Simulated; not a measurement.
# Racah parameters and Hund coupling of the Co d shell in cubic TlCoBr₃: a test of spherical symmetry

A DFT+U calculation or a many-body model of a cobalt halide usually describes the repulsion within the d shell by a few atomic parameters. This is justified if the shell in the crystal still behaves like that of a spherical atom. The test here uses a model cell of TlCoBr₃ in the ideal cubic perovskite structure (Pm-3m), a hypothetical compound in the sense that this phase need not exist. Three matrix elements fix Racah's parameters, and the others are then predicted. The first attempt at one quantity, the Hund coupling for DFT+U, goes wrong; the error is left in place until a check exposes it, and is then corrected.

## From the Coulomb integral to three parameters

For real orbitals $\phi_m$ and an interaction $W$, the direct and exchange elements are

$$U_{m,m'}=\iint \phi_m^2(\mathbf r)\,W(\mathbf r,\mathbf r')\,\phi_{m'}^2(\mathbf r')\,d\mathbf r\,d\mathbf r'$$

$$J_{m,m'}=\iint \phi_m(\mathbf r)\phi_{m'}(\mathbf r)\,W(\mathbf r,\mathbf r')\,\phi_m(\mathbf r')\phi_{m'}(\mathbf r')\,d\mathbf r\,d\mathbf r'$$

The first approximation gives all five orbitals the same radial function and pure d angular parts. The second takes $W$ to be unchanged when $\mathbf r$ and $\mathbf r'$ are rotated together about the nucleus. The bare $1/r_{12}$ has this property; a screened interaction has it only if the surroundings respond isotropically.

Expanding $W$ in spherical harmonics then leaves only the orders 0, 2 and 4, hence three Slater integrals. Racah's combinations of them are

$$A=F^0-\frac{F^4}{9},\qquad B=\frac{F^2}{49}-\frac{5F^4}{441},\qquad C=\frac{35F^4}{441}$$

The angular integrals give

$$J_{x^2-y^2,xy}=C,\qquad J_{z^2,xz}=B+C,\qquad J_{xy,xz}=J_{x^2-y^2,xz}=3B+C$$

$$J_{z^2,xy}=J_{z^2,x^2-y^2}=4B+C$$

$$U_{m,m}=A+4B+3C,\qquad U_{m,m'}=U_{m,m}-2J_{m,m'}$$

Not all of these relations test sphericity. A threefold rotation of the cube carries xy into xz and mixes the two e_g orbitals with weights 1/4 and 3/4, so that

$$J_{z^2,xz}=\tfrac14 J_{z^2,xy}+\tfrac34 J_{x^2-y^2,xy}$$

This equals $B+C$ by cubic symmetry alone. All exchange elements between an e_g and a t₂g orbital follow in this way from two numbers. The real test lies in the elements within each group.

## Fixing the parameters

The inputs come from a constrained RPA calculation with a d-only model, based on a PBEsol calculation without spin polarisation.

| quantity | symbol | value | unit | origin |
| --- | --- | --- | --- | --- |
| exchange element between x²−y² and xy | $J_{x^2-y^2,xy}$ | 0.294 | eV | computed [1] |
| exchange element between z² and xy | $J_{z^2,xy}$ | 0.512 | eV | computed [1] |
| direct element within one t₂g orbital | $U_{xy,xy}$ | 3.419 | eV | computed [1] |
| bare direct element within a t₂g orbital, a measure of its compactness | $V_{xy,xy}$ | 18.46 | eV | computed [1] |
| the same within an e_g orbital | $V_{z^2,z^2}$ | 16.36 | eV | computed [1] |

[1] Computed: unnamed code, constrained RPA on PBEsol, plane waves, PAW.

The first exchange element is $C$ itself:

$$C=J_{x^2-y^2,xy}=0.294\ \text{eV}$$

The second gives $B$, and the direct element gives $A$:

$$B=\frac{J_{z^2,xy}-J_{x^2-y^2,xy}}{4}=\frac{0.512-0.294}{4}=0.0545\ \text{eV}$$

$$A=U_{xy,xy}-4B-3C=3.419-4\times0.0545-3\times0.294=2.319\ \text{eV}$$

Inverting Racah's definitions gives the Slater integrals:

$$F^4=\frac{441\,C}{35}=\frac{441\times0.294}{35}=3.70\ \text{eV}$$

$$F^2=49B+7C=49\times0.0545+7\times0.294=4.73\ \text{eV}$$

$$F^0=A+\frac{F^4}{9}=2.319+\frac{3.70}{9}=2.73\ \text{eV}$$

$$\frac{F^4}{F^2}=\frac{3.70}{4.73}=0.782$$

The ratio is above the rough value of 0.6 usual for free 3d atoms.

## Predicted elements

$$J_{xy,xz}=3B+C=3\times0.0545+0.294=0.458\ \text{eV}$$

$$J_{z^2,x^2-y^2}=4B+C=4\times0.0545+0.294=0.512\ \text{eV}$$

$$U'_{xy,xz}=U_{xy,xy}-2J_{xy,xz}=3.419-2\times0.458=2.503\ \text{eV}$$

$$U_{z^2,z^2}=A+4B+3C=2.319+4\times0.0545+3\times0.294=3.419\ \text{eV}$$

The last line returns the t₂g input, because a spherical shell has the same direct element in every orbital.

## The Hund coupling, first attempt

A DFT+U input asks for a single exchange parameter $J_S$. Kanamori's coupling of the t₂g shell is the familiar Hund exchange of an octahedral ion, so it is entered:

$$J_S=3B+C=3\times0.0545+0.294=0.458\ \text{eV}$$

## The check and the correction

A DFT+U program with the full d-shell interaction rebuilds $F^2$ and $F^4$ from its input by setting $F^2+F^4=14J_S$, with an assumed ratio between them. The input must therefore reproduce the sum of the integrals found above. That requires

$$J_S=\frac{F^2+F^4}{14}=\frac{4.73+3.70}{14}=0.602\ \text{eV}$$

and 0.458 eV fails. At a fixed ratio $F^4/F^2$, both integrals scale with $J_S$, and so do all multiplet splittings. The first value would shrink them by the factor $0.458/0.602=0.761$.

The fault is a confusion of two averages. Kanamori's $3B+C$ is the exchange between two t₂g orbitals. The Slater average belongs to the whole shell:

$$J_S=\frac{F^2+F^4}{14}=\frac72B+\frac75C$$

The mean of $J_{m,m'}$ over the ten orbital pairs is $\tfrac52B+C$, so $J_S$ is 7/5 of that mean. The correct value is 0.602 eV; 0.458 eV remains correct as the predicted t₂g exchange.

| step | symbol | value | unit |
| --- | --- | --- | --- |
| Racah C | $C$ | 0.294 | eV |
| Racah B | $B$ | 0.0545 | eV |
| Racah A | $A$ | 2.319 | eV |
| Slater integral F⁴ | $F^4$ | 3.70 | eV |
| Slater integral F² | $F^2$ | 4.73 | eV |
| Slater integral F⁰ | $F^0$ | 2.73 | eV |
| ratio F⁴/F² | $F^4/F^2$ | 0.782 | – |
| predicted exchange between two t₂g orbitals | $J_{xy,xz}$ | 0.458 | eV |
| predicted exchange between the two e_g orbitals | $J_{z^2,x^2-y^2}$ | 0.512 | eV |
| predicted direct element between two t₂g orbitals | $U'_{xy,xz}$ | 2.503 | eV |
| predicted direct element within an e_g orbital | $U_{z^2,z^2}$ | 3.419 | eV |
| Slater-averaged Hund coupling | $J_S$ | 0.602 | eV |

## Against the full matrix

The reference elements come from the same constrained RPA calculation as the inputs. The comparison thus tests the spherical form, not the accuracy of constrained RPA.

| quantity | by hand | reference | unit | hand value less reference |
| --- | --- | --- | --- | --- |
| exchange between t₂g orbitals | 0.458 | 0.506 (a) | eV | −0.048 (−9.5 %) |
| exchange between e_g orbitals | 0.512 | 0.470 (a) | eV | +0.042 (+8.9 %) |
| direct element between t₂g orbitals | 2.503 | 2.412 (a) | eV | +0.091 (+3.8 %) |
| direct element within an e_g orbital | 3.419 | 2.901 (a) | eV | +0.518 (+17.9 %) |

(a) Full calculation, as in [1].

The shell does not obey the spherical relations closely. The exchange elements miss by nearly a tenth in opposite directions, and their order is reversed: a positive $B$ requires the e_g exchange to exceed the t₂g exchange, whereas the calculation has 0.470 against 0.506 eV. Had these two elements been used to fix $B$, their difference would have given −0.036 eV. Neither $B$ nor the ratio $F^4/F^2$ is therefore a well-defined atomic property here.

The bare direct elements show that unequal orbitals are a cause. The bare interaction is isotropic, so a common radial function would make them equal; instead the e_g value is smaller by the factor $16.36/18.46=0.886$. The e_g orbitals point at the bromine ions and mix more with them. As the model has no bromine orbitals, this mixing appears as tails of the d functions.

Unequal orbitals also favour the signs found in the exchange. The inputs that fix $B$ and $C$ pair a compact orbital with a spread one, which tends to give too little exchange for two t₂g orbitals and too much for two e_g orbitals. They do not explain the reversed order, however. If half the difference between the direct elements is taken as the exchange, the full calculation gives for the bare interaction about 0.68 eV between e_g orbitals and about 0.66 eV between t₂g orbitals. The order is still that of a spherical shell there, and screening reverses it.

The screened direct element falls by the factor $2.901/3.419=0.849$, somewhat more than the bare one. Anisotropic screening may contribute, but the two factors do not isolate it, since even isotropic screening need not reduce both elements in proportion.

Within the t₂g group the atomic picture fares better. The excess of 0.091 eV in $U'_{xy,xz}$ is close to twice the shortfall in the exchange. With the calculated exchange, $U'=U-2J$ holds there to about 0.005 eV.

## Use and tolerance

The value of $J_S$ would enter a DFT+U or multiplet calculation of the cobalt spin state. It is less affected by the broken symmetry than the single elements are. Six of the ten pairs are fixed correctly by cubic symmetry, three should be higher by about 0.05 eV and one lower by about 0.04 eV. Seven fifths of the mean then rises by only 0.01 to 0.02 eV.

For formal Co²⁺, with seven d electrons, the high-spin state has 11 parallel pairs and the low-spin state 9. In a shell-averaged model each parallel pair gains $J_S$, so an error in $J_S$ enters the spin-state energy difference twice. If that difference is wanted to 0.1 eV, $J_S$ may be wrong by 0.05 eV. The spherical approximation meets this limit; the first attempt, 0.144 eV too low, would have favoured low spin by about 0.3 eV. In DFT+U, how much of such a shift survives depends on the double-counting term.

The parameters should be used with the orbitals and energy window for which they were computed, and they carry the screening of a non-magnetic state. Where the splitting between t₂g and e_g levels matters, the full interaction matrix is the safer input: the t₂g direct element, used for the e_g orbitals as well, is too high there by about 0.5 eV.

Wall times in the study that this comes from, which may hold more runs than are used here (PBEsol, TlCoBr3, 5 atoms, cutoff 420 eV), all on 4 threads of Arm Neoverse V1, shared host:

| run | k-mesh | screening k-mesh | wall time |
| --- | --- | --- | --- |
| cell relaxation | 4×4×4 | – | 6.4 s |
| SCF and constrained RPA | 6×6×6 | 4×4×4 | 3 min |
